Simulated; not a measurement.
# How fast states decay through NaAgCN2

Wanted: the relaxed cell of NaAgCN2, its band edges and its decay constants. It is built by putting Ag for part of the Na in the Na2CN2 structure of space group C2/m, with the volume rescaled by atomic radii. The parent structure comes from the Materials Project.

Calculated with an electronic-structure code; r2SCAN DFT, plane waves, PAW files, in the first sound run; inputs show where later runs differ.

Most raw output is cut from this account.

The structure was built from a prototype and need not be the compound's stable phase.

### 1. Starting point

It takes space group Cm (No. 8, monoclinic). The conventional cell has a = 4.850 Å, b = 4.810 Å, c = 5.363 Å, α = 90.00°, β = 109.74°, γ = 90.00°. Ag has 5 N at 2.34 to 2.51 Å and 3 C at 2.64 to 2.88 Å nearest. Na has 5 N at 2.34 to 2.51 Å and 3 C at 2.64 to 2.88 Å nearest. Nearest to C lie 2 N at 1.20 Å and 3 Ag at 2.64 to 2.88 Å and 3 Na at 2.64 to 2.88 Å. Nearest to N lie 1 C at 1.20 Å and 1 Ag at 2.34 Å and 4 Na at 2.41 to 2.51 Å. Nearest to N lie 1 C at 1.20 Å and 1 Na at 2.34 Å and 4 Ag at 2.41 to 2.51 Å. It derives from Na2CN2. Ag for part of the Na in the Na2CN2 structure of space group C2/m. Farther neighbours and most contacts between anions are not listed.

Structure file:

```
Ag Na C N
1.0
     2.42488   -2.40475    0.00000
     2.42488    2.40475    0.00000
    -1.81122    0.00000    5.04810
Ag Na C N
1 1 1 2
Direct
  0.32495 0.32495 0.69128
  0.67505 0.67505 0.30872
  0.00000 0.00000 0.00000
  0.15621 0.15621 0.22863
  0.84379 0.84379 0.77137
```

### 2. Cell and atoms at rest

The substituted atoms don't fit the parent's cell, so cell and atoms relax together. A small smearing keeps the run stable in case the gap closes on the way.

input.yaml reads:

```yaml
crystal:
  lattice:
    - [2.4248820903, -2.404751692, 0.0]
    - [2.4248820903, 2.404751692, 0.0]
    - [-1.8112229249, 0.0, 5.0481047472]
  atoms:
    - { symbol: Ag, position: [0.32494697, 0.32494697, 0.69127782] }
    - { symbol: Na, position: [0.67505303, 0.67505303, 0.30872218] }
    - { symbol: C, position: [0.0, 0.0, 0.0] }
    - { symbol: "N", position: [0.15621092, 0.15621092, 0.22862733] }
    - { symbol: "N", position: [0.84378908, 0.84378908, 0.77137267] }
kpoints:
  mp_grid: { grid: [6, 6, 4] }
scf:
  occupations: { method: gaussian, width: 0.03 }
hamiltonian:
  xc: r2scan
output:
  forces: true
  stress: true
relax:
  f_tol: 0.02
  max_steps: 60
  cell: {}
```

Started as:

```console
$ dft run input.yaml --threads 2 --pin off --max-ram 4096MiB --backend cpu --events-out ev --progress --plain --runs-dir out
```

Wall time 1.8 min (2 threads of Arm Neoverse V2, shared host); peak memory 0.54 GiB; 3.6 min of CPU time.

Relaxation path:

| step | energy less that of the first step (eV) | largest force component (eV/Å) | pressure (GPa) | volume (Å³) |
| --- | --- | --- | --- | --- |
| 1 | 0.0000 | 3.0071 | 12.13 | 58.87 |
| 2 | -0.2123 | 0.3933 | 1.59 | 63.46 |
| 3 | -0.2236 | 0.0513 | 0.08 | 64.40 |
| 4 | -0.2272 | 0.1367 | -0.38 | 64.76 |
| 5 | -0.2314 | 0.0409 | -0.02 | 64.77 |
| 6 | -0.2318 | 0.3178 | -0.55 | 64.77 |
| 7 | -0.2339 | 0.0604 | 0.02 | 64.76 |
| 8 | -0.2341 | 0.0075 | -0.01 | 64.74 |
| 9 | -0.2341 | 0.0246 | -0.03 | 64.73 |
| 10 | -0.2341 | 0.0035 | 0.00 | 64.73 |
| 11* | -0.2386 | 0.0030 | 0.07 | 64.73 |
| 12 | -0.2387 | 0.0012 | -0.01 | 64.81 |
| 13 | -0.2387 | 0.0254 | 0.01 | 64.76 |
| 14 | -0.2387 | 0.0054 | 0.01 | 64.80 |
| 15* | -0.2388 | 0.0055 | 0.01 | 64.80 |

Relaxation steps marked * repeat the geometry before them on a plane-wave basis chosen anew for their cell, so energy and pressure can jump there.

Forces are held to the 2 operations that the run works with; a distortion that breaks them can't arise in this run.

| cell as run | before | after | change |
| --- | --- | --- | --- |
| a (Å) | 3.415 | 3.479 | +1.9 % |
| b (Å) | 3.415 | 3.479 | +1.9 % |
| c (Å) | 5.363 | 5.892 | +9.9 % |
| α (°) | 103.87 | 107.17 | +3.2 % |
| β (°) | 103.87 | 107.17 | +3.2 % |
| γ (°) | 89.52 | 90.00 | +0.5 % |
| volume (Å³/atom) | 11.77 | 12.96 | +10.1 % |

The atoms that moved most (Å, as changes of fractional coordinates times the final cell):

| atom | dx | dy | dz | length |
| --- | --- | --- | --- | --- |
| N4 | -0.204 | 0.000 | 0.041 | 0.208 |
| N5 | 0.206 | 0.000 | -0.007 | 0.206 |
| Ag1 | 0.097 | 0.000 | -0.094 | 0.135 |
| Na2 | -0.101 | 0.000 | 0.031 | 0.105 |
| C3 | 0.002 | 0.000 | 0.030 | 0.030 |

The relaxed structure:

```
Ag Na C N
1.0
     2.45565   -2.45991   -0.14592
     2.45565    2.45991   -0.14592
    -2.13798    0.00000    5.49084
Ag Na C N
1 1 1 2
Direct
  0.33745 0.33745 0.67474
  0.65656 0.65656 0.31333
  0.00278 0.00278 0.00552
  0.11704 0.11704 0.23399
  0.88616 0.88616 0.77242
```

Numbers from this step:

| Item | Value |
| --- | --- |
| free energy | -10114.0569 eV |
| Fermi energy | 8.283 eV |
| pressure | 0.009261 GPa |

The largest force component on a free atom ends at 0.0055 eV/Å.

### 3. Band edges

The energy window and the wavevectors of the next steps follow from the band edges, so these are searched first, off the mesh as well.

input.yaml reads:

```yaml
crystal:
  lattice:
    - [2.4556507469, -2.4599123155, -0.1459198748]
    - [2.4556507469, 2.4599123155, -0.1459198748]
    - [-2.137980136, 0.0, 5.4908371711]
  atoms:
    - { symbol: Ag, position: [0.337453967, 0.337453967, 0.6747404363] }
    - { symbol: Na, position: [0.6565634262, 0.6565634262, 0.3133283548] }
    - { symbol: C, position: [0.0027826117, 0.0027826117, 0.0055206073] }
    - { symbol: "N", position: [0.1170446592, 0.1170446592, 0.2339918961] }
    - { symbol: "N", position: [0.886155336, 0.886155336, 0.7724187055] }
kpoints:
  mp_grid: { grid: [8, 8, 6] }
  band_path: { path: [VBM, CBM], npoints: 30 }
scf:
  occupations: { method: fixed }
hamiltonian:
  xc: r2scan
output:
  eigenvalues: true
  write_potential: true
  write_density: true
  volumetric_format: npy
  elf: true
```

It took 44 s on 2 threads; peak memory 0.59 GiB; 87 s of CPU time.

Numbers from this step:

| Property | Result |
| --- | --- |
| free energy | -10114.0571 eV |
| Fermi energy | 7.737 eV |
| gap on the k-mesh | 1.090 eV |
| gap on path | 1.090 eV, by band count; negative where bands overlap |
| direct gap on path | 2.480 eV |
| edge places on path | 0, 0.9495 1/A along the path |

Electronic bands along the path, in eV, zero at the Fermi level (highest filled level under fixed occupations); v1 is the highest filled band, c1 the lowest empty one:

| point | v4 | v3 | v2 | v1 | c1 | c2 | c3 | c4 |
| --- | --- | --- | --- | --- | --- | --- | --- | --- |
| VBM | -2.92 | -2.58 | -1.78 | 0.00 | 3.81 | 5.08 | 6.02 | 6.71 |
| halfway | -2.80 | -2.51 | -1.69 | -0.60 | 2.41 | 5.00 | 6.62 | 7.11 |
| CBM | -2.80 | -2.14 | -1.39 | -1.39 | 1.09 | 5.72 | 6.54 | 6.54 |

Valence density in the ac plane of the cell as run, not the conventional one, at fractional y = 0.003, with atoms of C within 0.2 Å of it. It is the smooth field of the valence electrons, not physical close to the nuclei.

Values in e/Å³, 23 rows by 14 columns, each cell a mean:
```
2.1 1.6 0.9 0.4 0.2 0.1 0.0 0.0 0.1 0.1 0.3 0.8 1.4 2.0
2.2 1.4 0.7 0.3 0.1 0.1 0.0 0.0 0.1 0.2 0.4 1.0 1.7 2.3
2.0 1.2 0.6 0.3 0.1 0.1 0.1 0.1 0.1 0.2 0.6 1.2 2.0 2.5
2.0 1.1 0.5 0.2 0.1 0.1 0.1 0.1 0.2 0.3 0.8 1.7 2.5 2.7
1.7 0.9 0.4 0.2 0.1 0.1 0.1 0.1 0.2 0.4 1.0 2.0 2.7 2.6
1.2 0.6 0.3 0.2 0.1 0.1 0.1 0.2 0.3 0.5 1.0 1.8 2.3 2.0
0.6 0.4 0.2 0.2 0.2 0.2 0.2 0.2 0.3 0.4 0.8 1.2 1.3 1.1
0.3 0.2 0.2 0.3 0.3 0.3 0.3 0.2 0.2 0.3 0.4 0.5 0.5 0.4
0.2 0.2 0.2 0.3 0.4 0.3 0.3 0.2 0.2 0.2 0.2 0.2 0.2 0.2
0.1 0.2 0.2 0.3 0.3 0.3 0.2 0.1 0.1 0.1 0.1 0.1 0.1 0.1
0.1 0.1 0.2 0.2 0.2 0.2 0.1 0.1 0.1 0.1 0.1 0.1 0.1 0.1
0.1 0.1 0.1 0.2 0.2 0.1 0.1 0.1 0.1 0.0 0.0 0.0 0.0 0.1
0.1 0.1 0.1 0.2 0.1 0.1 0.1 0.1 0.0 0.0 0.0 0.0 0.0 0.1
0.1 0.2 0.3 0.3 0.2 0.2 0.1 0.1 0.1 0.0 0.0 0.0 0.1 0.1
0.3 0.5 0.6 0.5 0.4 0.2 0.1 0.1 0.1 0.0 0.0 0.1 0.1 0.2
0.6 1.0 1.2 1.0 0.6 0.4 0.2 0.1 0.1 0.0 0.1 0.1 0.2 0.3
1.4 2.1 2.2 1.7 0.9 0.4 0.2 0.1 0.1 0.0 0.1 0.1 0.3 0.6
2.1 2.8 2.7 1.9 0.9 0.4 0.2 0.1 0.0 0.0 0.1 0.2 0.4 1.0
2.3 2.8 2.5 1.6 0.7 0.3 0.1 0.1 0.0 0.1 0.1 0.2 0.6 1.2
2.3 2.6 2.1 1.2 0.5 0.2 0.1 0.0 0.0 0.1 0.1 0.3 0.7 1.4
2.4 2.4 1.7 0.9 0.4 0.2 0.1 0.0 0.0 0.1 0.2 0.4 0.8 1.6
2.1 2.0 1.4 0.7 0.3 0.1 0.1 0.0 0.0 0.1 0.2 0.5 1.0 1.7
1.7 1.6 1.1 0.5 0.2 0.1 0.0 0.0 0.0 0.1 0.3 0.6 1.1 1.6
```
Columns run along a (3.5 Å), rows up along c (5.9 Å). Atoms in or near the plane, at fractional coordinates: C at (0.00, 0.01).

ELF in the ac plane of the cell as run, not the conventional one, at fractional y = 0.003, with atoms of C within 0.2 Å of it. It is the smooth field of the valence electrons, not physical close to the nuclei.

Ten even steps from '_' (0.01) to '@' (0.86), each cell a mean:
```
==**##**--..______::++##**==
@@%%##++::______..--**%%@@@@
@@%%##==..______..==##%%@@@@
%%%%##==..______::++%%%%####
%%%%**::______..--##%%%%####
@@%%==..______..--##@@@@%%@@
%%++............::**@@@@@@@@
==::..............++%%@@@@%%
......::::::......--++##**==
__....::::::....__..::--::..
__............______________
__..........________________
__..........________________
--==++++==--::____________..
##%%@@@@%%##==__________..++
@@@@@@@@@@%%++..______..==%%
@@@@@@@@@@%%**..______==##@@
%%####%%@@%%++..____::**%%@@
%%####%%%%##==..____--**%%%%
@@@@@@%%##++--______--**%%@@
@@@@@@%%**==..____..==**%%@@
====####++--______..==####++
__::++**==::______::++**++..
```
Columns run along a (3.5 Å), rows up along c (5.9 Å). Atoms in or near the plane, at fractional coordinates: C at (0.00, 0.01).

Electrostatic potential energy in the ac plane of the cell as run, not the conventional one, at fractional y = 0.003, with atoms of C within 0.2 Å of it. With pseudopotentials it is smooth inside the atoms' cores, unlike the true potential.

Ten even steps from '_' (-44 eV) to '@' (11 eV), each cell a mean:
```
__..++%%@@@@@@@@@@@@@@**::__
::++%%@@@@@@@@@@@@@@@@##==..
==##@@@@@@@@@@@@@@@@@@##==--
--##@@@@@@@@@@@@@@@@%%++::..
==%%@@@@@@@@@@@@@@@@##--__..
##@@@@@@@@@@@@@@@@@@##==::--
@@@@@@@@@@@@@@@@@@@@%%##**##
@@@@@@@@%%@@@@@@@@@@@@@@@@@@
@@@@@@@@%%%%@@@@@@@@@@@@@@@@
@@@@@@%%%%@@@@@@@@@@@@@@@@@@
@@@@@@@@@@@@@@@@@@@@@@@@@@@@
@@@@@@@@@@@@@@@@@@@@@@@@@@@@
@@@@@@@@@@@@@@@@@@@@@@@@@@@@
@@@@@@@@@@@@@@@@@@@@@@@@@@@@
@@@@@@@@@@@@@@@@@@@@@@@@@@@@
@@######@@@@@@@@@@@@@@@@@@@@
**----++%%@@@@@@@@@@@@@@@@@@
--____==%%@@@@@@@@@@@@@@@@##
::..::++%%@@@@@@@@@@@@@@@@##
----==##@@@@@@@@@@@@@@@@@@##
::::==##@@@@@@@@@@@@@@@@##++
____::##@@@@@@@@@@@@@@%%++..
____::##@@@@@@@@@@@@@@##::__
```
Columns run along a (3.5 Å; values clipped at the 3rd and 97th percentile), rows up along c (5.9 Å). Atoms in or near the plane, at fractional coordinates: C at (0.00, 0.01).

The searched edges give 1.09 eV, as on the mesh.

### 4. Decaying states in the gap

This step: r2SCAN DFT, plane waves, PAW files; complex bands by layer matching along the plane's normal.

The same crystal is laid in a cell whose first two vectors span the (100) plane (indices of the standard conventional cell, whose axes can be ordered otherwise than in the bulk input). At fixed energy and wavevector in the plane the solver finds all kz, real and complex. A few wavevectors are listed, (0, 0), (0, -0.5) and (0.5, 0) in units of the plane's reciprocal vectors; the slowest state needn't be among them.

input.yaml reads:

```yaml
crystal:
  lattice:
    - [5.89238932, 0.0, 0.0]
    - [0.0, 4.919824631, 0.0]
    - [-1.0269781, 2.459912316, 2.235358849]
  atoms:
    - { symbol: Ag, position: [0.6747404363, 0.662546033, 0.674907934] }
    - { symbol: Na, position: [0.3133283548, 0.3434365738, 0.3131268524] }
    - { symbol: C, position: [0.0055206073, 0.9972173883, 0.0055652234] }
    - { symbol: "N", position: [0.2339918961, 0.8829553408, 0.2340893184] }
    - { symbol: "N", position: [0.7724187055, 0.113844664, 0.772310672] }
kpoints:
  mp_grid: { grid: [4, 10, 10] }
scf:
  occupations: { method: fixed }
hamiltonian:
  xc: r2scan
output:
  eigenvalues: true
  transmission:
    leads: [[0, 0]]
    kpoints: [[0.0, 0.0], [0.0, -0.5], [0.5, 0.0]]
    e_range: [-1.0, 2.09]
    de: 0.06
```

Run time: 95 s. Hardware: 2 threads; peak memory 0.99 GiB; 3.1 min of CPU time.

This step gave:

| Quantity | Value |
| --- | --- |
| level to which the leads are filled | 0.5451 eV from the Fermi level |
| decay constant at the filling level, zone centre | 0.2505 Å⁻¹ |
| decay constant at the filling level, slowest listed point | 0.2505 Å⁻¹ |

K parallel (0, 0); values up to 1.5 1/Å, a degenerate pair printed once or twice; energies at which all values exceed this have no row. Table of Im kz of the slowest decaying states by energy, zero at the highest filled level on the SCF mesh:

| energy (eV) | decay 1 (Å⁻¹) | decay 2 (Å⁻¹) | decay 3 (Å⁻¹) | decay 4 (Å⁻¹) |
| --- | --- | --- | --- | --- |
| -1.000 | 0.248 | 0.458 | 0.656 | 0.725 |
| -0.820 | 0.418 | 0.436 | 0.721 | 0.763 |
| -0.580 | 0.410 | 0.550 | 0.723 | 0.845 |
| -0.400 | 0.391 | 0.622 | 0.729 | 0.857 |
| -0.220 | 0.371 | 0.682 | 0.736 | 0.841 |
| 0.020 | 0.341 | 0.746 | 0.751 | 0.775 |
| 0.200 | 0.315 | 0.733 | 0.754 | 0.798 |
| 0.380 | 0.286 | 0.697 | 0.762 | 0.839 |
| 0.620 | 0.237 | 0.654 | 0.772 | 0.886 |
| 0.800 | 0.189 | 0.626 | 0.781 | 0.885 |
| 0.980 | 0.118 | 0.599 | 0.789 | 0.850 |
| 1.220 | 0.565 | 0.800 | 0.801 | 0.886 |
| 1.400 | 0.541 | 0.768 | 0.808 | 0.888 |
| 1.580 | 0.517 | 0.738 | 0.813 | 0.877 |
| 1.820 | 0.484 | 0.699 | 0.814 | 0.843 |
| 2.000 | 0.459 | 0.669 | 0.810 | 0.823 |

K parallel (0, -0.5); values up to 1.5 1/Å, a degenerate pair printed once or twice; energies at which all values exceed this have no row. The Im kz of the slowest decaying states by energy, zero at the highest filled level on the SCF mesh:

| energy (eV) | decay 1 (Å⁻¹) | decay 2 (Å⁻¹) | decay 3 (Å⁻¹) | decay 4 (Å⁻¹) |
| --- | --- | --- | --- | --- |
| -1.00 | 0.734 | 0.852 | 1.02 | 1.36 |
| -0.88 | 0.739 | 0.871 | 1.05 | 1.35 |
| -0.76 | 0.742 | 0.889 | 1.07 | 1.35 |
| -0.64 | 0.745 | 0.905 | 1.10 | 1.35 |
| -0.52 | 0.746 | 0.921 | 1.12 | 1.34 |
| -0.40 | 0.747 | 0.937 | 1.15 | 1.33 |
| -0.28 | 0.747 | 0.953 | 1.18 | 1.33 |
| -0.16 | 0.747 | 0.969 | 1.22 | 1.32 |
| -0.04 | 0.746 | 0.985 | 1.31 | 1.31 |
| 0.02 | 0.0756 | 0.746 | 0.993 | 1.31 |
| 0.08 | 0.150 | 0.745 | 1.00 | 1.30 |
| 0.20 | 0.236 | 0.743 | 1.02 | 1.29 |
| 0.32 | 0.297 | 0.741 | 1.04 | 1.27 |
| 0.44 | 0.347 | 0.738 | 1.05 | 1.25 |
| 0.62 | 0.410 | 0.734 | 1.06 | 1.22 |
| 0.74 | 0.448 | 0.731 | 1.06 | 1.18 |
| 0.86 | 0.483 | 0.727 | 1.06 | 1.14 |
| 0.98 | 0.515 | 0.724 | 1.06 | 1.09 |
| 1.10 | 0.547 | 0.720 | 1.05 | 1.06 |
| 1.22 | 0.577 | 0.717 | 1.00 | 1.06 |
| 1.34 | 0.607 | 0.713 | 0.960 | 1.06 |
| 1.46 | 0.637 | 0.711 | 0.919 | 1.06 |
| 1.58 | 0.669 | 0.709 | 0.876 | 1.06 |
| 1.70 | 0.702 | 0.709 | 0.831 | 1.01 |
| 1.82 | 0.711 | 0.739 | 0.780 | 0.973 |
| 1.94 | 0.715 | 0.724 | 0.787 | 0.933 |
| 2.06 | 0.663 | 0.720 | 0.866 | 1.15 |

K parallel (0.5, 0); values up to 1.5 1/Å, a degenerate pair printed once or twice; energies at which all values exceed this have no row. Im kz of the slowest decaying states against energy, zero at the highest filled level on the SCF mesh:

| energy (eV) | decay 1 (Å⁻¹) | decay 2 (Å⁻¹) | decay 3 (Å⁻¹) | decay 4 (Å⁻¹) |
| --- | --- | --- | --- | --- |
| -1.00 | 0.278 | 0.404 | 0.494 | 0.816 |
| -0.82 | 0.216 | 0.290 | 0.369 | 0.395 |
| -0.70 | 0.396 | 0.407 | 0.410 | 0.428 |
| -0.52 | 0.397 | 0.451 | 0.494 | 0.572 |
| -0.40 | 0.395 | 0.474 | 0.524 | 0.642 |
| -0.22 | 0.389 | 0.503 | 0.559 | 0.719 |
| -0.10 | 0.383 | 0.519 | 0.578 | 0.757 |
| 0.02 | 0.377 | 0.534 | 0.595 | 0.790 |
| 0.08 | 0.373 | 0.541 | 0.603 | 0.804 |
| 0.20 | 0.365 | 0.553 | 0.617 | 0.812 |
| 0.38 | 0.351 | 0.571 | 0.635 | 0.795 |
| 0.56 | 0.333 | 0.587 | 0.651 | 0.775 |
| 0.68 | 0.319 | 0.597 | 0.660 | 0.759 |
| 0.86 | 0.296 | 0.616 | 0.673 | 0.727 |
| 0.98 | 0.277 | 0.634 | 0.681 | 0.691 |
| 1.16 | 0.244 | 0.596 | 0.681 | 0.691 |
| 1.28 | 0.217 | 0.556 | 0.697 | 0.700 |
| 1.46 | 0.164 | 0.517 | 0.705 | 0.716 |
| 1.58 | 0.112 | 0.496 | 0.709 | 0.723 |
| 1.76 | 0.469 | 0.715 | 0.730 | 0.863 |
| 1.88 | 0.452 | 0.718 | 0.733 | 0.861 |
| 2.06 | 0.426 | 0.722 | 0.736 | 0.858 |

At the listed wavevectors the last open channel is at -0.04 eV and the next at +1.10 eV on the grid. At +0.56 eV, the grid energy nearest the filling level (the middle of the gap on the SCF mesh), the slowest state at the listed wavevectors decays with κ = 0.251 Å⁻¹, its amplitude falling by e over 4.0 Å. Through 1 nm of this crystal that state's transmission falls by exp(−2 × 0.251 Å⁻¹ × 10 Å) = 0.0067.

### 5. Decay over the two-dimensional zone

The listed points could miss the slowest state, so one energy near mid-gap is solved on a mesh of 8×12.

Edit input.yaml of step 4 so:

```diff
@@ -19,6 +19,2 @@
   eigenvalues: true
-  transmission:
-    leads: [[0, 0]]
-    kpoints: [[0.0, 0.0], [0.0, -0.5], [0.5, 0.0]]
-    e_range: [-1.0, 2.09]
-    de: 0.06
+  transmission: { leads: [[0, 0]], kmesh: [8, 12], e_range: [0.55, 0.56], de: 0.05 }
```

It took 67 s on 2 threads; peak memory 0.95 GiB.

This step gave:

| Property | Result |
| --- | --- |
| least decay constant on the mesh | 0.2526 Å⁻¹ |

Slowest decay constant (1/Å; 0 where a channel is open) over k1 and k2. At 0.5500 eV from the Fermi level.

Ten even steps from '_' (0.253) to '@' (0.559):
```
##**++==++==++**
@@******##******
@@%%%%%%%%%%%%%%
##**++==--==++**
----::..__..::--
::::..______..::
----::..__..::--
##**++==--==++**
@@%%%%%%%%%%%%%%
@@******##******
##**++==++==++**
##**++======++**
```
Columns: k1 (b1) from -0.5 to 0.375; rows upwards: k2 (b2) from -0.5 to 0.417.

The least value on the mesh is 0.253 Å⁻¹ at +0.55 eV. At that energy the listed points give about 0.253 Å⁻¹ by interpolation, so the mesh holds no clearly slower state.

### 6. Band edges at another level, cutoff 1440 eV

This step: r2SCAN DFT, plane waves, JTH PAW files.

The edges again with JTH files, at the same atoms. Against that run the cutoff is 1440 eV against 500.

input.yaml reads:

```yaml
crystal:
  lattice:
    - [2.4556507469, -2.4599123155, -0.1459198748]
    - [2.4556507469, 2.4599123155, -0.1459198748]
    - [-2.137980136, 0.0, 5.4908371711]
  atoms:
    - { symbol: Ag, position: [0.337453967, 0.337453967, 0.6747404363] }
    - { symbol: Na, position: [0.6565634262, 0.6565634262, 0.3133283548] }
    - { symbol: C, position: [0.0027826117, 0.0027826117, 0.0055206073] }
    - { symbol: "N", position: [0.1170446592, 0.1170446592, 0.2339918961] }
    - { symbol: "N", position: [0.886155336, 0.886155336, 0.7724187055] }
kpoints:
  mp_grid: { grid: [8, 8, 6] }
  band_path: { path: [VBM, CBM], npoints: 30 }
scf:
  occupations: { method: fixed }
hamiltonian:
  xc: r2scan
  pseudopotentials: { kind: paw, source: jth }
output:
  eigenvalues: true
```

Run time: 3.1 min. Hardware: 2 threads; peak memory 2.4 GiB.

Numbers from this step:

```
free energy        : -7358.3935 eV
Fermi energy       : 6.719 eV
gap on the k-mesh  : 1.080 eV
gap on path        : 1.080 eV, by band count; negative where bands overlap
direct gap on path : 2.482 eV
```

Electronic bands along the path, in eV, zero at the Fermi level (highest filled level under fixed occupations); v1 is the highest filled band, c1 the lowest empty one:

| point | v4 | v3 | v2 | v1 | c1 | c2 | c3 | c4 |
| --- | --- | --- | --- | --- | --- | --- | --- | --- |
| VBM | -2.91 | -2.57 | -1.78 | 0.00 | 3.81 | 5.07 | 6.02 | 6.71 |
| halfway | -2.80 | -2.50 | -1.69 | -0.61 | 2.40 | 5.00 | 6.62 | 7.11 |
| CBM | -2.79 | -2.13 | -1.40 | -1.40 | 1.08 | 5.70 | 6.54 | 6.54 |

The searched edges give 1.08 eV, as on the mesh.

(Part 1 of 2 ends here.)

[Logs are printed without paths, hosts, clocks, repeated set-up lines and the standing remarks that a program may print on its own settings, such as how far it seeks lower states.]

[Hosts, paths, dates, database ids (printed as entryN), source tags and the programs' standing remarks are cut or masked in the printed files.]
